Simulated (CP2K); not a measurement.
# Inner-shell spectrum of isocyanobenzene, part 3 of 3

Wanted: line positions and strengths at the C K edge of isocyanobenzene.

CP2K 2026.2; core excitations of isocyanobenzene by linear-response TDDFT with core-valence separation.

So far. Step 4 (GW2X correction, C K edge): Against PBEh(45%) in aug-cc-pVDZ, the leading lines move by +7.08 eV (C1, to 288.45), +5.36 eV (C3, to 288.13), +5.63 eV (C4, to 286.96), +5.76 eV (C5, to 287.18) and +5.73 eV (C6, to 286.98). Step 5 (Another basis, C K edge): Against PBEh(45%) in aug-cc-pVDZ, the leading lines move by -0.30 eV (C1, to 281.07), -0.24 eV (C3, to 282.53), -0.22 eV (C4, to 281.11), -0.25 eV (C5, to 281.17) and -0.24 eV (C6, to 281.01); the strength of C1's goes from 0.0648 to 0.0680.

### 6. A changed run, C K edge

Level of this step: core excitations by linear-response TDDFT with core-valence separation, all-electron GAPW, PBEh(45%) (CP2K).

In this try the input is made faulty on purpose, to show what that does.

run.inp reads:

```
&GLOBAL
  PROJECT mol
  RUN_TYPE ENERGY
  PRINT_LEVEL LOW
  PREFERRED_DIAG_LIBRARY SCALAPACK
&END GLOBAL
&FORCE_EVAL
  &DFT
    BASIS_SET_FILE_NAME EMSL_BASIS_SETS
    POTENTIAL_FILE_NAME POTENTIAL
    AUTO_BASIS RI_XAS MEDIUM
    CHARGE 0
    &MGRID
      CUTOFF 300
      REL_CUTOFF 50
      NGRIDS 5
    &END MGRID
    &QS
      METHOD GAPW
    &END QS
    &POISSON
      PERIODIC NONE
      PSOLVER WAVELET
    &END POISSON
    &SCF
      SCF_GUESS RESTART
      EPS_SCF 1.0E-07
      MAX_SCF 60
    &END SCF
    &XC
      &XC_FUNCTIONAL
        &HYB_GGA_XC_PBEH
          _BETA 0.45
        &END HYB_GGA_XC_PBEH
      &END XC_FUNCTIONAL
      &HF
        FRACTION 0.45
        &MEMORY
          MAX_MEMORY 4800
        &END MEMORY
      &END HF
    &END XC
    &XAS_TDP
      &DONOR_STATES
        DEFINE_EXCITED BY_INDEX
        ATOM_LIST 1 3 4 5 6
        STATE_TYPES 1s 1s 1s 1s 1s
        N_SEARCH 8
        LOCALIZE
      &END DONOR_STATES
      TAMM_DANCOFF T
      N_EXCITED 30
      GRID C 10 15
      &KERNEL
        RI_REGION 3
        &XC_FUNCTIONAL
          &HYB_GGA_XC_PBEH
            _BETA 0.45
          &END HYB_GGA_XC_PBEH
        &END XC_FUNCTIONAL
        &EXACT_EXCHANGE
          FRACTION 0.45
        &END EXACT_EXCHANGE
      &END KERNEL
    &END XAS_TDP
    &LOCALIZE
    &END LOCALIZE
  &END DFT
  &SUBSYS
    &CELL
      ABC 15 15 15
      PERIODIC NONE
    &END CELL
    &TOPOLOGY
      &CENTER_COORDINATES
      &END CENTER_COORDINATES
    &END TOPOLOGY
    &COORD
      C     3.570213    0.668497   -0.139763
      N     2.404943    0.454361   -0.096148
      C     1.042267    0.197555   -0.041777
      C     0.136572    1.266596    0.032124
      C    -1.231588    0.998797    0.087071
      C    -1.696047   -0.320340    0.069633
      C    -0.785712   -1.379390   -0.005992
      C     0.585267   -1.128876   -0.062005
      H     0.513858    2.287709    0.044482
      H    -1.938013    1.826509    0.142623
      H    -2.765659   -0.521942    0.114128
      H    -1.143519   -2.408301   -0.022909
      H     1.307419   -1.941174   -0.121469
    &END COORD
    &KIND C
      BASIS_SET aug-cc-pVDZ
      POTENTIAL ALL
    &END KIND
    &KIND N
      BASIS_SET aug-cc-pVDZ
      POTENTIAL ALL
    &END KIND
    &KIND H
      BASIS_SET aug-cc-pVDZ
      POTENTIAL ALL
    &END KIND
  &END SUBSYS
&END FORCE_EVAL
```

Command:

```
> OMP_NUM_THREADS=2 cp2k.psmp -i run.inp -o run.out
```

Numbers of over 12 decimals in the logs are rounded to 6 here.

The program printed:

```text
 [... SCF ...]
 Total energy:                                              -324.131250
 [...]
  # Start of calculations for donor state of type 1s for atom   4 of kind C
    The following localized MO(s) have been associated with the donor state(s)
    based on the overlap with the components of a minimal STO basis:
                                             Spin   MO index     overlap(sum)
                                                1          4          0.97788
[...]
Mulliken population analysis retricted to the associated MO(s) yields:
                                                  Spin  MO index     charge
                                                     1         2      0.985
    Calculations done:
    First singlet XAS excitation energy (eV):                282.778898
  !===========================================================================!
  !     End of TDDFPT driven X-rays absorption spectroscopy calculations      !
  !===========================================================================!
 ENERGY| Total FORCE_EVAL ( QS ) energy [hartree]           -324.131250
```

Elapsed: 37 s, on 2 threads of Intel Xeon 6975P-C (Granite Rapids), shared host; peak memory 3 GiB.

The input has a fault: the atomic grid of the kernel is far too coarse. Against PBEh(45%) in aug-cc-pVDZ, the leading lines move by +0.01 eV (C1, to 281.38), +0.01 eV (C3, to 282.78), +0.02 eV (C4, to 281.35), +0.02 eV (C5, to 281.44) and +0.02 eV (C6, to 281.27).

```
                             atom  energy (eV)  states  strength, one atom
                 C1 (bonded to N)       281.38       1              0.0647
                                        281.69       1              0.0716
                                        286.20       1              0.0039
                                        286.59       1              0.0017
         C3 (bonded to 2 C and N)       282.78       1              0.0478
                                        286.55       1              0.0070
                                        287.14       1              0.0076
                                        287.39       1              0.0163
C4 (bonded to 2 C and H), 2 alike       281.35       1              0.0512
                                        284.74       1              0.0122
                                        285.66       1              0.0041
                                        285.87       1              0.0020
C5 (bonded to 2 C and H), 2 alike       281.44       1              0.0524
                                        284.52       1              0.0113
                                        285.65       1              0.0017
                                        286.22       1              0.0063
         C6 (bonded to 2 C and H)       281.27       1              0.0507
                                        284.48       1              0.0111
                                        285.71       1              0.0034
                                        286.21       1              0.0088
```

### 7. The C K edge level by level

```
           level  exact exchange (%)  C1 (eV)  C3 (eV)  C4 (eV)  C5 (eV)  C6 (eV)
       PBEh(45%)                  45   281.37   282.77   281.33   281.42   281.25
PBEh(45%) + GW2X                  45   288.45   288.13   286.96   287.18   286.98
```

Leading lines.

### 8. Outcome

```json
{"C 1s ionisation energy, PBEh(45%) + GW2X": "C1 294.46, C3 293.59, C4 292.45, C5 292.48 and C6 292.41 eV", "C K edge, leading lines, PBEh(45%) + GW2X": "C1 288.45 eV, C3 288.13 eV, C4 286.96 eV, C5 287.18 eV and C6 286.98 eV"}
```

What this shows: At PBEh(45%) + GW2X the leading lines run from C4 (bonded to 2 C and H) to C1 (bonded to N) over 1.49 eV. Not shown: PBE at the C K edge, which gave a spurious low root or one that runs against the share of exact exchange. Lines are vertical, at one geometry, with no vibrational structure. GW2X ionisation energies and lines can be off by 1 to 2 eV either way, and a good line position may hide errors that cancel. These values hold no scalar relativity, about 0.1 eV for C 1s. Rydberg lines, and the discretised continuum above threshold, depend on the basis and the box.

[Banner, clock and machine lines of the logs are left out without a mark of their own.]

[Logs are printed without paths, hosts, clocks, repeated set-up lines and the standing remarks that a program may print on its own settings, such as how far it seeks lower states.]

[Hosts, paths, dates, database ids (printed as entryN), source tags and the programs' standing remarks are cut or masked in the printed files.]
